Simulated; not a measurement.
## Y2CF2 monolayer: vibrational entropy S against temperature, fitted and tested on a withheld row

System: Y2CF2 monolayer, 1 C, 2 Y and 2 F in the cell. Cell as run: a = 3.534, b = 3.534, c = 33.200 Å, angles 90.0, 90.0, 120.0°, 5 atoms. From the study “Lattice dynamics of Y2CF2 monolayer”.

Method: DFT PBEsol, scalar-relativistic, plane waves, PAW; PAW set soft_1. Settings shared by all rows: cutoff 420 eV, 12×12×1 k-mesh, 6×6×1 q-mesh, fixed occupations, PAW set soft 1. Values taken over the cell's volume include its vacuum. The program's warnings: metallic iterate, phonon interpolation lacks quadrupole term and symmetry narrowed by fft grid. Without the field, the optical modes at Γ span 124 to 611 cm⁻¹. In a sheet or slab the interpolated bending branch near Γ is rough, since the rotational sum rule isn't imposed. The starting cell was built on a prototype and not taken from a measurement. These are harmonic frequencies at zero temperature: anharmonic shifts, linewidths and thermal expansion are left out.

Harmonic thermodynamic functions per atom, from the density of states. Interpolated from a 6×6×1 q mesh.

Computed values, one withheld:

```csv
temperature (K),vibrational entropy S (J/mol-atom/K)
0,0.00
100,5.75
200,15.86
300,?
400,30.37
500,35.54
600,39.88
700,43.59
800,46.83
900,49.71
1000,52.29
```

Q: What vibrational entropy S should the row at temperature = 300 K hold? Fit a suitable law to the other rows.

**Law.** At high temperature the harmonic entropy is S = 3R [ln(T/θ₀) + 1] + b/T², with kθ₀ the geometric mean of ħω, so S − 3R ln T is a straight line in 1/T² (3R = 24.943 J/(mol K), T in K). Only rows from 300 K up are used. In symbols, S − 3R ln T = c0 + c1 (10⁴/T²), with vibrational entropy S in J/mol-atom/K.

**Fit.** Least squares on 7 rows: the means are 0.026951 for 10⁴/T² and -119.705 for S − 3R ln T; the sums about the means are Sxx = 0.00210642 and Sxy = 0.0373769. So c1 = Sxy/Sxx = 17.7442 and c0 = -119.705 − c1 × 0.026951 = -120.183.

```csv
temperature (K),10⁴/T²,S − 3R ln T,computed,fit,computed − fit
400,0.0625,-119.0775,30.37,30.374,-0.004
500,0.04,-119.4735,35.54,35.540,0.000
600,0.027778,-119.6812,39.88,39.871,0.009
700,0.020408,-119.8162,43.59,43.585,0.005
800,0.015625,-119.9069,46.83,46.831,-0.001
900,0.012346,-119.9649,49.71,49.711,-0.001
1000,0.01,-120.0129,52.29,52.297,-0.007
```

The intercept is 3R (1 − ln θ₀), so θ₀ = exp(1 − c0/3R) = 336 K, or 234 cm⁻¹.

**Prediction.** At temperature = 300 K, 10⁴/T² = 0.11111, the fit gives S − 3R ln T = -118.2114, so the law predicts 24.060 J/mol-atom/K. The computed value is 23.98 J/mol-atom/K, 0.080 below the prediction (0.3 % of it). The row lies beyond the fitted rows, so this is an extrapolation.

So the prediction fails: the law follows the fitted rows but not this one.

Run time: 30 min on 4 threads of Arm Neoverse V1, shared host (DFPT phonons, PBEsol, Y2CF2, 5 atoms, k-mesh 12×12×1, cutoff 420 eV, q-mesh 6×6×1).

[Logs are printed without paths, hosts, clocks, repeated set-up lines and the standing remarks that a program may print on its own settings, such as how far it seeks lower states.]

[Hosts, paths, dates, database ids (printed as entryN), source tags and the programs' standing remarks are cut or masked in the printed files.]
